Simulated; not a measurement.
# puckered GeSe bilayer, AB: dipole of the cell against applied field, fitted and tested on a withheld row

System: puckered GeSe bilayer, AB, 4 Ge and 4 Se in the cell. Cell as run: a = 4.316, b = 3.930, c = 26.071 Å, angles 90.0, 90.0, 90.0°, 8 atoms. From the study “Puckered GeSe bilayer (AB) in a perpendicular field”.

Method: plane-wave DFT, PBE-D3(BJ), built-in PAW; response to a field along the normal, atoms held. The program's warnings: dispersion switch in reach and xc potential rough in thin density. Semilocal functionals give gaps that are too small, and excitons are not included. Spin-orbit coupling is left out.

Results; the value marked ? is withheld:

| applied field (V/Å) | dipole of the cell (e·Å) |
| --- | --- |
| -0.4 | ? |
| -0.3 | -0.2864 |
| -0.2 | -0.1909 |
| -0.1 | -0.0954 |
| -0.05 | -0.0477 |
| 0 | 0.0000 |
| 0.05 | 0.0477 |
| 0.1 | 0.0954 |
| 0.2 | 0.1909 |
| 0.3 | 0.2864 |
| 0.4 | 0.3820 |

Q: What dipole of the cell should the row at applied field = -0.4 V/Å hold? Fit a suitable law to the other rows.

**Law.** In a weak field the induced dipole is proportional to the field, so the points should lie on a straight line whose intercept is the permanent dipole. In symbols, p = c0 + c1 F, with dipole of the cell in e·Å.

**Fit.** Least squares on 10 rows: the means are 0.04 for F and 0.0382 for the value; the sums about the means are Sxx = 0.429 and Sxy = 0.40957. So c1 = Sxy/Sxx = 0.954709 and c0 = 0.0382 − c1 × 0.04 = 1.1655e-5.

| applied field (V/Å) | computed | fit | computed − fit |
| --- | --- | --- | --- |
| -0.3 | -0.2864 | -0.28640 | 0.00000 |
| -0.2 | -0.1909 | -0.19093 | 0.00003 |
| -0.1 | -0.0954 | -0.09546 | 0.00006 |
| -0.05 | -0.0477 | -0.04772 | 0.00002 |
| 0 | 0.0000 | 0.00001 | -0.00001 |
| 0.05 | 0.0477 | 0.04775 | -0.00005 |
| 0.1 | 0.0954 | 0.09548 | -0.00008 |
| 0.2 | 0.1909 | 0.19095 | -0.00005 |
| 0.3 | 0.2864 | 0.28642 | -0.00002 |
| 0.4 | 0.3820 | 0.38190 | 0.00010 |

The slope, 0.955 e Å²/V, is the response of the cell; times 14.40 eV Å it is a polarisability volume α of 13.7 Å³. Over the cell's area of 16.96 Å², 4πα/A = 10.2 Å, which in a slab model is d (1 − 1/ε).

**Prediction.** At applied field = -0.4 V/Å the law predicts -0.38187 e·Å. The computed value is -0.3820 e·Å, 0.00013 below the prediction (under 0.1 % of it). The row lies beyond the fitted rows, so this is an extrapolation. The miss is 2.4 times the rms residual of the fit, 0.00005.

Measured cost of this study's runs, whether or not they are used above (PBE-D3(BJ), GeSe, 8 atoms, k-mesh 10×12×1, cutoff 420 eV), all on 4 threads of Arm Neoverse V1, shared host:

| run | runs | wall time |
| --- | --- | --- |
| SCF, bands and DOS | 1 | 98 s |
| SCF and bands | 10 | 1.7 to 1.9 min each |

[Hosts, paths, dates, database ids (printed as entryN), source tags and the programs' standing remarks are cut or masked in the printed files.]

[Maps of the electrostatic potential energy from the program leave out the sawtooth potential of an applied field or a dipole correction, so their vacuum need not be flat; planar profiles and work functions include it.]
